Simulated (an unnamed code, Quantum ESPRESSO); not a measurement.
# blue phosphorene, 3×3 cell, one P vacancy: simulated STM images, part 4 of 5

Wanted: constant-height and constant-current maps of blue phosphorene, 3×3 cell, one P vacancy.

Quantum ESPRESSO 7.5; plane-wave DFT, PBE, GBRV ultrasoft pseudopotentials; geometry and cross-check by the unnamed code with PAW datasets.

So far. Step 2 (Relaxation with the unnamed code): The relaxation lowers the energy by 8 meV an atom. Step 4 (Electrostatic potential): A straight line through the vacuum has a slope of 5 meV/Å; the tail of the density may enter that fit.

## (9) Cross-check with the unnamed code

As a check, the same structure is run in the unnamed code.

Level of this step: plane-wave DFT, PBE, unnamed-code PAW (unnamed code).

Contents of input.yaml:

```yaml
crystal:
  lattice:
    - [9.84, 0.0, 0.0]
    - [-4.92, 8.5216899732, 0.0]
    - [0.0, 0.0, 16.24]
  atoms:
    - { symbol: P, position: [0.2258241158, 0.1075093502, 0.4590523377] }
    - { symbol: P, position: [0.2258240817, 0.4516480647, 0.4590523239] }
    - { symbol: P, position: [0.226444738, 0.779889025, 0.4641455851] }
    - { symbol: P, position: [0.5534442657, 0.10688852, 0.4641456162] }
    - { symbol: P, position: [0.554318663, 0.4438259922, 0.4613637154] }
    - { symbol: P, position: [0.5534442899, 0.7798890522, 0.4641456138] }
    - { symbol: P, position: [0.8816851351, 0.107509259, 0.4590523416] }
    - { symbol: P, position: [0.8895073285, 0.4438259646, 0.4613637361] }
    - { symbol: P, position: [0.8895073417, 0.7790147158, 0.4613637372] }
    - { symbol: P, position: [0.1114832421, 0.5484563282, 0.537886461], spin: 1.0 }
    - { symbol: P, position: [0.1114832567, 0.8963602465, 0.5378864654] }
    - { symbol: P, position: [0.4369731811, 0.2218501931, 0.5378864831] }
    - { symbol: P, position: [0.4369731692, 0.5484563291, 0.5378864704] }
    - { symbol: P, position: [0.4444443843, 0.8888888396, 0.5432724212] }
    - { symbol: P, position: [0.7848769602, 0.2218501386, 0.5378865034] }
    - { symbol: P, position: [0.7777777892, 0.5555555674, 0.537546352] }
    - { symbol: P, position: [0.7848769466, 0.8963601916, 0.5378864968] }
magnetization:
  spin_polarized: true
kpoints:
  mp_grid: { grid: [5, 5, 1] }
hamiltonian:
  xc: pbe
scf:
  occupations: { method: fermi_dirac, width: 0.05 }
  convergence: { dr2_threshold: 1.0e-08 }
output:
  band_densities:
    - { e_range: [-1.0, 0.0] }
    - { e_range: [0.0, 1.0] }
    - { e_range: [-0.4, 0.4] }
  write_potential: true
  write_density: true
  volumetric_format: npy
```

Launch:

```sh
dft run input.yaml --threads 4 --pin off --max-ram 8192MiB --backend cpu --events-out ev --progress --plain --runs-dir out
```

Numbers of over 12 decimals in the logs are rounded to 6 here.

The log of the run:

```text
[...]
Crystal: 17 atoms, lattice volume = 1361.780 Å³
Basis set: ecut = 420 eV, 26719 PW (Γ)
Bands: 60, of which v1, the nominal top of the filled ones, is band 43 counted from 1 (42 counted from 0)
Symmetry: 1 space group operations
[...]
k-points: 13 of 25 (time reversal used)
[...]
Starting moments: Σ|m| = 1 μB on 1 of 17 sites
[...]
SCF iter   1: F=—  HF=-12844.871897 eV  |F-HF|=—  |Δ(HF+E_count)|=         —  Δρ=9.76e-3 (↑9.36e-3 ↓9.76e-3)  dr2=3.51e0  dr2_m=1.00e-1  M=0.044 μB ∫|m|=0.293 μB  β_m=0.30  ethr=3.10e-3  ⟨swp⟩=10.0  Hψ=9708  notcnv=0  defer=90
[...]
spin=Collinear: Resta preconditioning applied to the charge; magnetization (m = ρ↑ − ρ↓) channel mixes plain (no charge-response kernel on spin).
SCF iter   2: F=—  HF=-12844.467042 eV  |F-HF|=—  |Δ(HF+E_count)|=   4.05e-1  Δρ=6.91e-3 (↑6.64e-3 ↓6.91e-3)  dr2=1.69e0  dr2_m=5.54e-2  M=0.032 μB ∫|m|=0.237 μB  β_m=0.30  ethr=3.10e-3  ⟨swp⟩=1.0  Hψ=1794  notcnv=0  defer=123
[...]
SCF iter  19: F=-12844.196526 eV  HF=-12844.196526 eV  |F-HF|=5.28e-10  |Δ(HF+E_count)|=  2.95e-10  Δρ=7.01e-8 (↑6.43e-8 ↓7.01e-8)  dr2=6.44e-10  dr2_m=2.65e-11  M=-0.000 μB ∫|m|=0.000 μB  ethr=1.00e-12  ⟨swp⟩=2.6  Hψ=2844  notcnv=0
SCF 1 converged in 19 iterations: F = -12844.196526 eV  dr2 = 6.44e-10
[...]
WARN: the starting moments were not kept: the SCF closed with an absolute magnetisation of 3.3e-5 μB, where they sum to 1 μB in size (1 site). That is at most 0.1 of that sum. Measured as dr2_m measures the in/out step, that magnetisation stands 5.7e-11 eV from none, at or under the dr2_threshold of 1.0e-8 eV: it is no larger than a step whose dr2_m would equal this threshold. The system may hold no moment; this SCF  [...]
[...]
SCF converged after 19 iterations
Magnetization: -0.0000 μB (42.5000 up, 42.5000 down)
Absolute magnetization: 0.0000 μB (∫|ρ↑−ρ↓|, with the PAW one-centre terms)
[...]
Per-site moments (μB) at R_I (Å): [(2.9939236374303714e-6, 0.911632), (-2.466307128790317e-7, 0.911632), (3.178253990186069e-7, 0.931777), (-1.9584830565329302e-7, 0.931777), (-8.252746760586648e-8, 0.933971), (-3.140977810004127e-7, 0.931777), (-4.13187805629451e-6, 0.911632), (-2.120334113090086e-8, 0.933971), (1.054326692808954e-7, 0.933971), (1.4877813348523224e-7, 0.911632), (7.055588896084615e-8, 0.911632), (-3.0298968879495257e-7, 0.911632), (-8.476125032762944e-9, 0.911632), (1.4665824534018548e-7, 0.931777), (3.769714953942203e-7, 0.911632), (1.250624602908003e-7, 0.936733), (-1.9025181429063995e-8, 0.911632)]
Free energy (F): -12844.196526 eV
[...]
Internal energy: -12844.176699 eV  (E = F + TS)
E sigma→0 (E₀):  -12844.186612 eV
Entropy (-TS):   -0.019827 eV (-1.166 meV/atom)
Fermi energy:    -2.576366 eV
[...]
--- Band table (eV; the first three rows and the last of 26) ---
  k-point 0 ↑: bands = [... 39 lower, -3.4249, -3.3793, -3.3793, -1.7769, -1.7769, -1.1654, -1.1654, -0.9796, ... 13 higher]
  k-point 1 ↑: bands = [... 39 lower, -3.4405, -3.2725, -3.2209, -2.1018, -1.8023, -1.0119, -0.7908, -0.6992, ... 13 higher]
  k-point 2 ↑: bands = [... 39 lower, -3.2991, -3.2194, -3.1906, -2.6873, -1.8743, -0.8576, -0.4586, -0.1741, ... 13 higher]
  k-point 12 ↓: bands = [... 39 lower, -3.3478, -3.3173, -3.1801, -2.5022, -1.9469, -0.5613, -0.4623, -0.3404, ... 13 higher]
--- Band densities, each state counted as filled ---
  window                                       electrons  max residual (eV)  cut levels
  e_range: [-1, 0]                   4.800000 + 4.800000             3.6e-6           0
  e_range: [0, 1]                    1.520000 + 1.520000             4.7e-4           0
  e_range: [-0.4, 0.4]               0.720000 + 0.720000             1.9e-5           0
```

The job ended after 2.5 min (4 threads of Arm Neoverse V2, shared host; peak memory 3.5 GiB; 9.9 min of CPU time).

This step gave:

```
free energy                                                                         : -12844.1965 eV
energy at zero smearing                                                             : -12844.1866 eV
smearing term TS                                                                    : 0.01983 eV
Fermi energy                                                                        : -2.576 eV
corrugation, -1 to 0 eV, current set at 3.5 Å                                       : 2.152 Å
decay constant κ of the states from -1 to 0 eV (the density falls as exp(−2κz))     : 1.312 Å⁻¹
apparent barrier height (κ/0.512)², -1 to 0 eV                                      : 6.562 eV
decay constant κ of the states from 0 to 1 eV (the density falls as exp(−2κz))      : 1.297 Å⁻¹
apparent barrier height (κ/0.512)², 0 to 1 eV                                       : 6.407 eV
corrugation, -0.4 to 0.4 eV, current set at 3.5 Å                                   : 2.098 Å
decay constant κ of the states from -0.4 to 0.4 eV (the density falls as exp(−2κz)) : 1.291 Å⁻¹
apparent barrier height (κ/0.512)², -0.4 to 0.4 eV                                  : 6.350 eV
```

Tip height over the top atom over a1 and a2. Window -1 to 0 eV about the Fermi level; constant current, set by the mean density at 3.5 Å.

Ten even steps from '_' (1.55 Å) to '@' (3.65 Å), each cell a mean:
```
%%%%@@@@@@@@@@@@@@@@@@@@@@@@@@@@@@@@@@@@@@@@@@@@@@@@@@@@@@@@@@@@@@@@%%%%
@@@@@@@@@@@@@@@@@@@@@@@@@@@@@@@@@@@@@@@@@@@@@@@@@@@@@@@@@@@@@@@@@@@@@@@@
@@@@@@@@@@@@@@@@@@@@@@@@@@@@@@@@@@@@@@@@@@@@@@@@@@@@@@@@@@@@@@@@@@@@@@@@
@@@@@@@@@@@@@@@@@@@@@@@@@@@@@@@@@@@@@@@@@@@@@@@@@@@@@@@@@@@@@@@@@@@@@@@@
@@@@@@@@@@@@@@@@@@@@@@@@@@@@@@@@@@@@@@@@@@@@@@@@@@@@@@@@@@@@@@@@@@@@@@@@
@@@@@@@@@@@@@@@@@@@@@@@@@@@@@@@@@@@@@@@@@@@@@@@@@@@@@@@@@@@@@@@@@@@@@@@@
@@@@@@@@@@@@@@@@@@@@@@@@@@@@@@@@@@@@@@@@@@@@@@@@@@@@@@@@@@@@@@@@@@@@@@@@
@@@@@@@@@@@@@@@@@@@@@@@@@@@@@@@@@@@@@@@@@@@@@@@@@@@@@@@@@@@@@@@@@@@@@@@@
@@@@@@@@@@@@@@@@@@@@@@@@@@@@@@@@@@@@@@@@@@@@@@@@@@@@@@@@@@@@@@@@@@@@@@@@
@@@@@@@@@@@@@@@@@@@@@@@@@@@@@@@@@@@@@@@@@@@@@@@@@@@@@@@@@@@@@@@@@@@@@@@@
@@@@@@@@@@@@@@@@@@%%%%@@@@@@@@@@@@@@@@@@@@@@@@@@@@@@@@@@@@@@@@@@@@@@@@@@
@@@@@@@@@@@@%%%%%%%%%%%%@@@@@@@@@@@@@@@@@@@@@@@@@@@@@@@@@@@@@@@@@@@@@@@@
@@@@@@%%%%%%########%%%%%%@@@@@@@@@@@@@@@@@@@@@@@@@@@@@@@@@@@@@@@@@@@@@@
%%%%%%######******####%%%%%%%%@@@@@@@@@@@@@@@@@@@@@@@@@@@@@@@@@@@@@@@@@@
%%####**++++==++****####%%%%@@@@@@@@@@@@@@@@@@@@@@@@@@@@@@@@@@@@@@@@%%%%
##**++==::::::==++**##%%%%%%@@@@@@@@@@@@@@@@@@@@@@@@@@@@@@@@@@@@@@@@%%%%
**++--______::==++**##%%%%@@@@@@@@@@@@@@@@@@@@@@@@@@@@@@@@@@@@@@@@%%%%##
++==..____::==++**##%%%%@@@@@@@@@@@@@@@@@@@@@@@@@@@@@@@@@@@@@@@@%%%%##**
++==----==++****##%%%%@@@@@@@@@@@@@@@@@@@@@@@@@@@@@@@@@@@@@@@@%%%%####**
****++****######%%%%@@@@@@@@@@@@@@@@@@@@@@@@@@@@@@@@@@@@@@@@%%%%%%####**
##########%%%%%%%%@@@@@@@@@@@@@@@@@@@@@@@@@@@@@@@@@@@@@@@@@@%%%%%%%%####
%%%%%%%%%%@@@@@@@@@@@@@@@@@@@@@@@@@@@@@@@@@@@@@@@@@@@@@@@@@@@@@@%%%%%%%%
```
Columns: a1 from 0 to 0.972; rows upwards: a2 from 0 to 0.972.

Tip height over the top atom over a1 and a2. Window -0.4 to 0.4 eV about the Fermi level; constant current, set by the mean density at 3.5 Å.

Ten even steps from '0' (1.64 Å) to '9' (3.73 Å), each cell a mean:
```
999999999999888888888888999999999999
999999999988888888888888999999999999
999999998888888888888888999999999999
999998888778888888877788889999999999
888888777778888888777777888888888888
777777778888888888877777777777777777
666778888889999888887776666666666666
667888999999999999988776554445544455
788999999999999999998876544444444456
899999999999999999998876544444445678
999999999999999999998776544444556788
999999999999999999988776544445678899
999999888899999999988776544567788999
999888888889999999998876555678899999
988776667788999999998876667889999999
877541467788999999998776678999999999
765000267889999999988777789999999998
761011678899999999987777899999999987
765456788999999999887778899999999887
777778899999999998877788999999999888
888889999999999888777888999999999988
999999999999998888888888999999999999
```
Columns: a1 from 0 to 0.972; rows upwards: a2 from 0 to 0.972.

(Part 4 of 5 ends here.)

[Logs are printed without paths, hosts, clocks, repeated set-up lines and the standing remarks that a program may print on its own settings, such as how far it seeks lower states.]

[Hosts, paths, dates, database ids (printed as entryN), source tags and the programs' standing remarks are cut or masked in the printed files.]

[Maps of the electrostatic potential energy from the unnamed code leave out the sawtooth potential of an applied field or a dipole correction, so their vacuum need not be flat; planar profiles and work functions include it.]
